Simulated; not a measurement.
# 1T-ZrS2 bilayer (AA) in a perpendicular field, part 2 of 3

Wanted: the out-of-plane response of the 1T-ZrS2 bilayer (AA). A positive field points along +c.

Plane-wave DFT, PBE-D3(BJ), built-in PAW.

So far. Step 2 (Relaxing the slab): The lattice constant a goes from 3.680 to 3.641 Å.

### Step 3. Atoms held, field 0, start network

A sawtooth potential applies the field, turning back in the middle of the vacuum. With the dipole correction the typed value is the field outside the slab. The induced dipole is small, so the SCF threshold is tight.

The cell differs from the one that the last finished run ended in (c 49.602 → 26.669 Å).

input.yaml reads:

```yaml
crystal:
  lattice:
    - [3.6408520221, 0.0, 0.0]
    - [-1.8204260111, 3.1530703426, 0.0]
    - [0.0, 0.0, 26.668657843]
  atoms:
    - { symbol: S, position: [0.6666666667, 0.3333333333, 0.3374748011] }
    - { symbol: Zr, position: [0.0, 0.0, 0.3922892593] }
    - { symbol: S, position: [0.3333333333, 0.6666666667, 0.4470019883] }
    - { symbol: S, position: [0.6666666667, 0.3333333333, 0.5529980117] }
    - { symbol: Zr, position: [0.0, 0.0, 0.6077107407] }
    - { symbol: S, position: [0.3333333333, 0.6666666667, 0.6625251989] }
kpoints:
  mp_grid: { grid: [18, 18, 1] }
  band_path:
    path: [[0, 0, 0], [0.5, 0, 0], [0.33333333, 0.33333333, 0], [0, 0, 0]]
    npoints: 16
hamiltonian:
  xc: pbe
  dispersion: d3bj
scf:
  occupations: { method: fermi_dirac, width: 0.02585 }
  convergence: { dr2_threshold: 1.0e-10 }
efield:
  axis: 3
  dipole_correction: true
  ramp_position: 0.97
  ramp_width: 0.06
  amplitude: 0
output:
  dos: { projected: true, e_range: [-6, 5] }
  write_potential: true
  write_density: true
  volumetric_format: npy
  elf: true
```

On the command line:

```bash
dft run input.yaml --threads 4 --pin off --max-ram 8192MiB --backend cpu --events-out ev --progress --plain --runs-dir out
```

Numbers of over 12 decimals in the logs are rounded to 6 here.

What it wrote:

```text
[...]
Crystal: 6 atoms, lattice volume = 306.153 Å³
Basis set: ecut = 420 eV, 5909 PW (Γ)
Bands: 30, of which v1, the nominal top of the filled ones, is band 24 counted from 1 (23 counted from 0)
Symmetry: 6 space group operations
k-points: 37 of 324 (time reversal used)
[...]
SCF iter   1: F=—  HF=-11987.030808 eV  |F-HF|=—  |Δ(HF+E_count)|=         —  Δρ=1.23e-3  dr2=3.21e-2  ethr=1.77e-3  p=0.000 e·Å  D=2.76e-14 V/Å  ΔV_dip=-0.00 eV  dr2_dipole=2.98e-11  V_vac-E_F(+/−)=5.71/5.71 eV  ⟨swp⟩=7.3  Hψ=5462  notcnv=0
efield: sawtooth ramp at fractional position 0.9700 (set: `efield.ramp_position`, or a place that a band, a saddle search or an elastic batch's reference lends), width 0.0600; the density the first Hamiltonian is built on has a dipole p = 0.000 e·Å; the dipole correction subtracts the counter field D = 2.76e-14 V/Å, which shifts the + side's vacuum level by -0.00 eV against the − side's; the planar-averaged density in the ramp window peaks in size at 1.3e-5 e/Å³
[...]
SCF iter   2: F=—  HF=-11987.030069 eV  |F-HF|=—  |Δ(HF+E_count)|=   7.39e-4  Δρ=8.41e-4  dr2=7.62e-3  ethr=6.68e-5  p=-0.000 e·Å  D=-1.19e-6 V/Å  ΔV_dip=0.00 eV  dr2_dipole=1.30e-9  V_vac-E_F(+/−)=5.84/5.84 eV  ⟨swp⟩=2.9  Hψ=1944  notcnv=0  defer=64
[...]
SCF iter  11: F=-11987.030261 eV  HF=-11987.030261 eV  |F-HF|=4.37e-11  |Δ(HF+E_count)|=  7.09e-11  Δρ=6.65e-8  dr2=4.65e-11  ethr=1.00e-12  p=-0.000 e·Å  D=-4.98e-8 V/Å  ΔV_dip=0.00 eV  dr2_dipole=8.25e-13  V_vac-E_F(+/−)=5.89/5.89 eV  ⟨swp⟩=8.5  Hψ=3146  notcnv=0
SCF 1 converged in 11 iterations: F = -11987.030261 eV  dr2 = 4.65e-11
[...]
NSCF: frozen V_eff on 49 k-points
efield: sawtooth ramp at fractional position 0.9700 (kept from the solve that this one continues, or follows in the run), width 0.0600; the density the first Hamiltonian is built on has a dipole p = -0.000 e·Å; the dipole correction subtracts the counter field D = -4.98e-8 V/Å, which shifts the + side's vacuum level by +0.00 eV against the − side's; the planar-averaged density in the ramp window peaks in size at 2.7e-7 e/Å³
[...]
SCF converged after 11 iterations
Free energy (F): -11987.030261 eV
[...]
Internal energy: -11987.030261 eV  (E = F + TS)
E sigma→0 (E₀):  -11987.030261 eV
Fermi energy:    0.055597 eV
Dipole field:    D = 0.000001 V/Å  (p = 0.000002 e·Å, saw-weighted, corrected)
Work function:   Φ+ = 5.8861 eV   Φ− = 5.8861 eV
Levels:          The Fermi level and band energies are counted from a zero that moves with the ramp; work functions are not
[...]
--- Band table (eV; the first three rows and the last of 37) ---
  k-point 0: bands = [... 20 lower, -0.5342, -0.5342, -0.4375, -0.4375, 1.2061, 1.2061, 1.2308, 1.2308, ... 2 higher]
  k-point 1: bands = [... 20 lower, -0.6948, -0.6491, -0.6380, -0.5332, 1.2471, 1.2789, 1.3247, 1.3532, ... 2 higher]
  k-point 2: bands = [... 20 lower, -1.1717, -0.8706, -0.7535, -0.6356, 1.2673, 1.3007, 1.6130, 1.6345, ... 2 higher]
  k-point 36: bands = [... 20 lower, -2.2532, -2.2356, -2.2356, -1.8984, 1.9570, 2.0207, 2.5970, 2.5970, ... 2 higher]
```

Run time: 16 s. Hardware: 4 threads of Arm Neoverse V1, shared host; peak memory 0.77 GiB.

This step gave:

```yaml
gap_on_the_k_mesh: 1.010 eV
dipole_along_the_normal: 1.59e-6 e·Å
gap_along_the_path: 1.010 eV
smallest_direct_gap_along_the_path: 1.644 eV
ionisation_energy_upper_face: 6.379 eV
electron_affinity_upper_face: 5.369 eV
gap_the_smaller_of_path_and_mesh: 1.010 eV
```

Running mean over a fixed 2.5 Å (it still follows the layers) of the planar mean; the ramp of the sawtooth is left out. Table of electron's electrostatic potential energy less the Fermi level by z:

| z (Å) | electron's electrostatic potential energy less the Fermi level (eV) |
| --- | --- |
| 3.5 | 5.89 |
| 4.0 | 5.89 |
| 4.5 | 5.89 |
| 5.0 | 5.89 |
| 5.5 | 5.88 |
| 6.0 | 5.87 |
| 6.5 | 5.79 |
| 7.0 | 5.40 |
| 7.5 | 3.96 |
| 8.0 | 1.77 |
| 8.5 | -0.607 |
| 9.0 | -3.65 |
| 9.5 | -7.11 |
| 10.0 | -8.61 |
| 10.5 | -8.81 |
| 11.0 | -8.55 |
| 11.5 | -6.69 |
| 12.0 | -3.19 |
| 12.5 | -0.499 |
| 13.0 | 1.02 |
| 13.5 | 1.23 |
| 14.0 | 0.140 |
| 14.5 | -2.12 |
| 15.0 | -5.56 |
| 15.5 | -8.21 |
| 16.0 | -8.78 |
| 16.5 | -8.73 |
| 17.0 | -7.90 |
| 17.5 | -4.88 |
| 18.0 | -1.50 |
| 18.5 | 0.971 |
| 19.0 | 3.26 |
| 19.5 | 5.05 |
| 20.0 | 5.72 |
| 20.5 | 5.85 |
| 21.0 | 5.88 |
| 21.5 | 5.88 |
| 22.0 | 5.89 |
| 22.5 | 5.89 |
| 23.0 | 5.89 |
| 23.5 | 5.89 |

The density of states has structure finer than the step of the table below, so its rows give means over 0.25 eV, whole bins alone (the curve runs from -6 to 1.88 eV). Peaks (eV: height): -3.770: 17.7, -3.660: 11.0, -2.990: 15.9, -2.940: 18.9, -2.830: 14.5, -2.580: 13.7, -1.860: 9.08.

Table of density of states by energy, zero at the Fermi level of the run, which the smearing sets inside the gap; means over each step:

| energy (eV) | density of states (states/eV a cell) |
| --- | --- |
| -5.25 | 0 |
| -5.00 | 0.0523 |
| -4.75 | 2.11 |
| -4.50 | 3.41 |
| -4.25 | 6.16 |
| -4.00 | 3.15 |
| -3.75 | 10.3 |
| -3.50 | 5.09 |
| -3.25 | 4.58 |
| -3.00 | 11.4 |
| -2.75 | 8.48 |
| -2.50 | 8.39 |
| -2.25 | 4.32 |
| -2.00 | 4.50 |
| -1.75 | 6.60 |
| -1.50 | 7.00 |
| -1.25 | 4.71 |
| -1.00 | 3.01 |
| -0.75 | 2.84 |
| -0.50 | 0.177 |
| -0.25 | 0 |
| 0.00 | 0 |
| 0.25 | 0 |
| 0.50 | 0.383 |
| 0.75 | 2.45 |
| 1.00 | 3.10 |
| 1.25 | 5.18 |
| 1.50 | 3.95 |
| 1.75 | 3.02 |

Projected DOS per atom over height of the atomic layer and energy from the Fermi level. Layers: S Zr S S Zr S from below.

Values in states/eV, 22 rows by 6 columns, each cell a mean:
```
0.15 1.24 0.15 0.15 1.24 0.15
0.23 1.94 0.22 0.22 1.94 0.23
0.18 1.21 0.18 0.18 1.21 0.18
0.10 0.61 0.09 0.09 0.61 0.10
0.00 0.00 0.00 0.00 0.00 0.00
0.00 0.00 0.00 0.00 0.00 0.00
0.02 0.00 0.02 0.02 0.00 0.02
0.57 0.06 0.55 0.55 0.06 0.57
0.94 0.16 0.95 0.95 0.16 0.94
1.52 0.34 1.49 1.49 0.34 1.52
1.35 0.33 1.20 1.20 0.33 1.35
0.73 0.38 0.83 0.83 0.38 0.73
1.57 0.91 1.58 1.58 0.91 1.57
1.87 1.79 1.79 1.79 1.79 1.87
1.14 0.73 0.77 0.77 0.73 1.14
1.60 1.00 1.23 1.23 1.00 1.60
0.66 0.64 0.94 0.94 0.64 0.66
0.53 0.72 1.06 1.06 0.72 0.53
0.27 0.36 0.38 0.38 0.36 0.27
0.00 0.00 0.00 0.00 0.00 0.00
0.00 0.00 0.00 0.00 0.00 0.00
0.00 0.00 0.00 0.00 0.00 0.00
```
Columns: height of the atomic layer (Å) from 9 to 17.7 (not evenly spaced); rows upwards: energy from the Fermi level (eV) from -5.96 to 1.87.

Electronic bands along the path, in eV, zero at the Fermi level of the run, which the smearing sets inside the gap:

| point | band 21 | band 22 | band 23 | band 24 | band 25 | band 26 | band 27 | band 28 |
| --- | --- | --- | --- | --- | --- | --- | --- | --- |
| Γ | -0.59 | -0.59 | -0.49 | -0.49 | 1.15 | 1.15 | 1.18 | 1.18 |
| halfway | -1.46 | -1.32 | -1.19 | -0.84 | 0.93 | 0.97 | 2.33 | 2.37 |
| M | -2.02 | -1.55 | -1.40 | -1.37 | 0.52 | 0.62 | 2.94 | 2.95 |
| halfway | -2.48 | -2.22 | -1.89 | -1.63 | 1.22 | 1.36 | 2.84 | 2.85 |
| K | -2.31 | -2.29 | -2.29 | -1.95 | 1.90 | 1.97 | 2.54 | 2.54 |
| halfway | -2.09 | -2.06 | -1.11 | -1.01 | 1.50 | 1.61 | 1.78 | 1.95 |
| Γ | -0.59 | -0.59 | -0.49 | -0.49 | 1.15 | 1.15 | 1.18 | 1.18 |

ELF in the ca plane at fractional y = 0.000, with atoms of Zr within 0.2 Å of it. It is the smooth field of the valence electrons, not physical close to the nuclei.

Ten even steps from '0' (0.00) to '9' (0.79), each cell a mean:
```
00000000000000000000028859810000000003976960
00000000000000000023214898412310002322699732
00000000000000001357752333257641025774233236
00000000000000013589985212689961037998411379
00000000000000014799997424899972048999632589
00000000000000013689997313799972038999522489
00000000000000002478873212478851026886211258
00000000000000000135533676335420013542477523
00000000000000000011117989611100001112899941
00000000000000000000028717820000000004942970
```
Columns run along c (16.0 Å, from fractional 0.06 to 0.66 of the cell), rows up along a (3.6 Å). Atoms in or near the plane, at fractional coordinates: Zr at (0.39, 0.00), Zr at (0.61, 0.00).

Electrostatic potential energy in the ca plane at fractional y = 0.000, with atoms of Zr within 0.2 Å of it. With pseudopotentials it is smooth inside the atoms' cores, unlike the true potential.

Ten even steps from '0' (-64 eV) to '9' (6 eV), each cell a mean:
```
99999999999999999999974000479999999987200158
99999999999999999999986323689999999998522478
99999999999999999999998767899999999998877789
99999999999999999999999888999999999999988899
99999999999999999999899999998999999989999998
99999999999999999999999999999999999999999999
99999999999999999999998888899999999999888889
99999999999999999999987545789999999998754689
99999999999999999999985101589999999987300268
99999999999999999999973000379999999986100058
```
Columns run along c (16.0 Å, from fractional 0.06 to 0.66 of the cell; values clipped at the 3rd and 97th percentile), rows up along a (3.6 Å). Atoms in or near the plane, at fractional coordinates: Zr at (0.39, 0.00), Zr at (0.61, 0.00).

Valence density in the ca plane at fractional y = 0.000, with atoms of Zr within 0.2 Å of it. It is the smooth field of the valence electrons, not physical close to the nuclei.

Ten steps, logarithmic in the rise over the least value, from '0' (0.0 e/Å³) to '9' (3.9 e/Å³), each cell a mean:
```
00000000000000000011248999842110001235999973
00000000000000000012346898643211012234789753
00000000000000000123444565444321112344455544
00000000000000000134444333444432123444433444
00000000000000001234554333455432224454433345
00000000000000001234554333455432123454433345
00000000000000000123444444444321123444444444
00000000000000000122345777543221112334677643
00000000000000000012247999742210011235899863
00000000000000000011258999842110001136999973
```
Columns run along c (16.0 Å, from fractional 0.06 to 0.66 of the cell), rows up along a (3.6 Å). Atoms in or near the plane, at fractional coordinates: Zr at (0.39, 0.00), Zr at (0.61, 0.00).

The gap is 1.01 eV, with the valence edge 6.38 eV and the conduction edge 5.37 eV under the upper vacuum level.

### Step 4. Single point, field 0.05 V/Å

Changes to input.yaml since step 3:

```diff
@@ -28,5 +28,4 @@
   ramp_width: 0.06
-  amplitude: 0
+  amplitude: 0.05
 output:
-  dos: { projected: true, e_range: [-6, 5] }
   write_potential: true
@@ -34,2 +33 @@
   volumetric_format: npy
-  elf: true
```

What it wrote:

```text
[...]
Crystal: 6 atoms, lattice volume = 306.153 Å³
Basis set: ecut = 420 eV, 5909 PW (Γ)
Bands: 30, of which v1, the nominal top of the filled ones, is band 24 counted from 1 (23 counted from 0)
Symmetry: 6 space group operations
k-points: 37 of 324 (time reversal used)
[...]
k-point 0: bands = [... 20 lower, -0.5397, -0.5397, -0.4322, -0.4322, 1.1921, 1.1921, 1.2446, 1.2446, ... 2 higher]
  k-point 1: bands = [... 20 lower, -0.6977, -0.6437, -0.6432, -0.5283, 1.2348, 1.2910, 1.3117, 1.3661, ... 2 higher]
  k-point 2: bands = [... 20 lower, -1.1686, -0.8752, -0.7491, -0.6350, 1.2553, 1.3125, 1.5981, 1.6493, ... 2 higher]
  k-point 36: bands = [... 20 lower, -2.2547, -2.2386, -2.2264, -1.8969, 1.9494, 2.0281, 2.5908, 2.5980, ... 2 higher]
[key lines of the parts left out:]
SCF converged after 13 iterations
Free energy (F): -11987.031020 eV
Fermi energy:    0.055612 eV
Dipole field:    D = 0.017946 V/Å  (p = 0.030364 e·Å, saw-weighted, corrected)
```

It took 17 s on 4 threads; peak memory 0.75 GiB.

The dipole is 0.0304 e·Å, and the gap 1.000 eV.

### Step 5. Single point, field -0.05 V/Å

Changes to input.yaml since step 4:

```diff
@@ -28,3 +28,3 @@
   ramp_width: 0.06
-  amplitude: 0.05
+  amplitude: -0.05
 output:
```

What it wrote:

```text
[...]
Crystal: 6 atoms, lattice volume = 306.153 Å³
Basis set: ecut = 420 eV, 5909 PW (Γ)
Bands: 30, of which v1, the nominal top of the filled ones, is band 24 counted from 1 (23 counted from 0)
Symmetry: 6 space group operations
k-points: 37 of 324 (time reversal used)
[...]
k-point 0: bands = [... 20 lower, -0.5397, -0.5397, -0.4322, -0.4322, 1.1921, 1.1921, 1.2446, 1.2446, ... 2 higher]
  k-point 1: bands = [... 20 lower, -0.6977, -0.6437, -0.6432, -0.5283, 1.2348, 1.2910, 1.3117, 1.3661, ... 2 higher]
  k-point 2: bands = [... 20 lower, -1.1686, -0.8752, -0.7491, -0.6350, 1.2553, 1.3125, 1.5981, 1.6493, ... 2 higher]
  k-point 36: bands = [... 20 lower, -2.2547, -2.2386, -2.2264, -1.8969, 1.9494, 2.0281, 2.5908, 2.5980, ... 2 higher]
[key lines of the parts left out:]
SCF converged after 13 iterations
Free energy (F): -11987.031020 eV
Fermi energy:    0.055611 eV
Dipole field:    D = -0.017946 V/Å  (p = -0.030364 e·Å, saw-weighted, corrected)
```

Wall time 17 s (4 threads); peak memory 0.75 GiB.

The dipole is -0.0304 e·Å, and the gap 1.000 eV.

### Step 6. Single point, field 0.1 V/Å

Changes to input.yaml since step 5:

```diff
@@ -26,5 +26,5 @@
   dipole_correction: true
-  ramp_position: 0.97
-  ramp_width: 0.06
-  amplitude: -0.05
+  ramp_position: 0.9531
+  ramp_width: 0.0937
+  amplitude: 0.1
 output:
```

What it wrote:

```text
[...]
Crystal: 6 atoms, lattice volume = 306.153 Å³
Basis set: ecut = 420 eV, 5909 PW (Γ)
Bands: 30, of which v1, the nominal top of the filled ones, is band 24 counted from 1 (23 counted from 0)
Symmetry: 6 space group operations
k-points: 37 of 324 (time reversal used)
[...]
k-point 0: bands = [... 20 lower, -0.5535, -0.5535, -0.4186, -0.4186, 1.1704, 1.1704, 1.2662, 1.2662, ... 2 higher]
  k-point 1: bands = [... 20 lower, -0.7032, -0.6563, -0.6307, -0.5154, 1.2138, 1.2903, 1.3118, 1.3872, ... 2 higher]
  k-point 2: bands = [... 20 lower, -1.1598, -0.8873, -0.7372, -0.6330, 1.2344, 1.3331, 1.5760, 1.6712, ... 2 higher]
  k-point 36: bands = [... 20 lower, -2.2592, -2.2362, -2.2115, -1.8925, 1.9324, 2.0449, 2.5803, 2.5935, ... 2 higher]
[key lines of the parts left out:]
SCF converged after 14 iterations
Free energy (F): -11987.033297 eV
Fermi energy:    0.055681 eV
Dipole field:    D = 0.035888 V/Å  (p = 0.060719 e·Å, saw-weighted, corrected)
```

The job ended after 17 s (4 threads; peak memory 0.75 GiB; 68 s of CPU time).

The dipole is 0.0607 e·Å, and the gap 0.973 eV.

### Step 7. Single point, field -0.1 V/Å

Changes to input.yaml since step 6:

```diff
@@ -28,3 +28,3 @@
   ramp_width: 0.0937
-  amplitude: 0.1
+  amplitude: -0.1
 output:
```

What it wrote:

```text
[...]
Crystal: 6 atoms, lattice volume = 306.153 Å³
Basis set: ecut = 420 eV, 5909 PW (Γ)
Bands: 30, of which v1, the nominal top of the filled ones, is band 24 counted from 1 (23 counted from 0)
Symmetry: 6 space group operations
k-points: 37 of 324 (time reversal used)
[...]
k-point 0: bands = [... 20 lower, -0.5537, -0.5537, -0.4188, -0.4188, 1.1702, 1.1702, 1.2660, 1.2660, ... 2 higher]
  k-point 1: bands = [... 20 lower, -0.7034, -0.6564, -0.6308, -0.5156, 1.2136, 1.2901, 1.3116, 1.3871, ... 2 higher]
  k-point 2: bands = [... 20 lower, -1.1600, -0.8874, -0.7374, -0.6332, 1.2343, 1.3329, 1.5758, 1.6710, ... 2 higher]
  k-point 36: bands = [... 20 lower, -2.2594, -2.2363, -2.2117, -1.8927, 1.9323, 2.0447, 2.5801, 2.5933, ... 2 higher]
[key lines of the parts left out:]
SCF converged after 14 iterations
Free energy (F): -11987.033297 eV
Fermi energy:    0.055510 eV
Dipole field:    D = -0.035888 V/Å  (p = -0.060719 e·Å, saw-weighted, corrected)
```

It took 17 s on 4 threads; peak memory 0.75 GiB; 68 s of CPU time.

The dipole is -0.0607 e·Å, and the gap 0.973 eV.

### Step 8. Single point, field 0.2 V/Å

Changes to input.yaml since step 7:

```diff
@@ -28,3 +28,3 @@
   ramp_width: 0.0937
-  amplitude: -0.1
+  amplitude: 0.2
 output:
```

What it wrote:

```text
[...]
Crystal: 6 atoms, lattice volume = 306.153 Å³
Basis set: ecut = 420 eV, 5909 PW (Γ)
Bands: 30, of which v1, the nominal top of the filled ones, is band 24 counted from 1 (23 counted from 0)
Symmetry: 6 space group operations
k-points: 37 of 324 (time reversal used)
[...]
k-point 0: bands = [... 20 lower, -0.5925, -0.5925, -0.3813, -0.3813, 1.1242, 1.1242, 1.3108, 1.3108, ... 2 higher]
  k-point 1: bands = [... 20 lower, -0.7100, -0.6942, -0.5956, -0.4792, 1.1681, 1.2444, 1.3560, 1.4317, ... 2 higher]
  k-point 2: bands = [... 20 lower, -1.1314, -0.9236, -0.7025, -0.6255, 1.1888, 1.3772, 1.5296, 1.7161, ... 2 higher]
  k-point 36: bands = [... 20 lower, -2.2763, -2.2208, -2.1706, -1.8762, 1.8900, 2.0858, 2.5503, 2.5704, ... 2 higher]
[key lines of the parts left out:]
SCF converged after 14 iterations
Free energy (F): -11987.042407 eV
Fermi energy:    0.055359 eV
Dipole field:    D = 0.071794 V/Å  (p = 0.121468 e·Å, saw-weighted, corrected)
```

Run time: 18 s. Hardware: 4 threads; peak memory 0.75 GiB; 69 s of CPU time.

The dipole is 0.121 e·Å, and the gap 0.898 eV.

### Step 9. Atoms held, field -0.2 V/Å

Changes to input.yaml since step 8:

```diff
@@ -28,3 +28,3 @@
   ramp_width: 0.0937
-  amplitude: 0.2
+  amplitude: -0.2
 output:
```

What it wrote:

```text
[...]
Crystal: 6 atoms, lattice volume = 306.153 Å³
Basis set: ecut = 420 eV, 5909 PW (Γ)
Bands: 30, of which v1, the nominal top of the filled ones, is band 24 counted from 1 (23 counted from 0)
Symmetry: 6 space group operations
k-points: 37 of 324 (time reversal used)
[...]
k-point 0: bands = [... 20 lower, -0.5929, -0.5929, -0.3816, -0.3816, 1.1239, 1.1239, 1.3105, 1.3105, ... 2 higher]
  k-point 1: bands = [... 20 lower, -0.7103, -0.6945, -0.5960, -0.4795, 1.1678, 1.2440, 1.3557, 1.4313, ... 2 higher]
  k-point 2: bands = [... 20 lower, -1.1318, -0.9239, -0.7029, -0.6258, 1.1885, 1.3769, 1.5292, 1.7158, ... 2 higher]
  k-point 36: bands = [... 20 lower, -2.2766, -2.2212, -2.1710, -1.8765, 1.8897, 2.0855, 2.5499, 2.5701, ... 2 higher]
[key lines of the parts left out:]
SCF converged after 14 iterations
Free energy (F): -11987.042407 eV
Fermi energy:    0.055017 eV
Dipole field:    D = -0.071793 V/Å  (p = -0.121468 e·Å, saw-weighted, corrected)
```

The job ended after 18 s (4 threads; peak memory 0.75 GiB).

The dipole is -0.121 e·Å, and the gap 0.898 eV.

### Step 10. Atoms held, field 0.3 V/Å

Changes to input.yaml since step 9:

```diff
@@ -26,5 +26,5 @@
   dipole_correction: true
-  ramp_position: 0.9531
-  ramp_width: 0.0937
-  amplitude: -0.2
+  ramp_position: 0.9504
+  ramp_width: 0.0991
+  amplitude: 0.3
 output:
```

What it wrote:

```text
[...]
Crystal: 6 atoms, lattice volume = 306.153 Å³
Basis set: ecut = 420 eV, 5909 PW (Γ)
Bands: 30, of which v1, the nominal top of the filled ones, is band 24 counted from 1 (23 counted from 0)
Symmetry: 6 space group operations
k-points: 37 of 324 (time reversal used)
[...]
k-point 0: bands = [... 20 lower, -0.6370, -0.6370, -0.3397, -0.3397, 1.0773, 1.0773, 1.3552, 1.3552, ... 2 higher]
  k-point 1: bands = [... 20 lower, -0.7381, -0.7077, -0.5563, -0.4382, 1.1213, 1.1975, 1.4002, 1.4760, ... 2 higher]
  k-point 2: bands = [... 20 lower, -1.0959, -0.9666, -0.6624, -0.6135, 1.1419, 1.4214, 1.4825, 1.7606, ... 2 higher]
  k-point 36: bands = [... 20 lower, -2.3019, -2.1985, -2.1224, -1.8520, 1.8444, 2.1288, 2.5133, 2.5355, ... 2 higher]
[key lines of the parts left out:]
SCF converged after 14 iterations
Free energy (F): -11987.057594 eV
Fermi energy:    0.054453 eV
Dipole field:    D = 0.107733 V/Å  (p = 0.182274 e·Å, saw-weighted, corrected)
```

It took 18 s on 4 threads; peak memory 0.75 GiB; 70 s of CPU time.

The dipole is 0.182 e·Å, and the gap 0.813 eV.

(Continued in part 3 of 3.)

[Logs are printed without paths, hosts, clocks, repeated set-up lines and the standing remarks that a program may print on its own settings, such as how far it seeks lower states.]

[Hosts, paths, dates, database ids (printed as entryN), source tags and the programs' standing remarks are cut or masked in the printed files.]

[Maps of the electrostatic potential energy from the program leave out the sawtooth potential of an applied field or a dipole correction, so their vacuum need not be flat; planar profiles and work functions include it.]
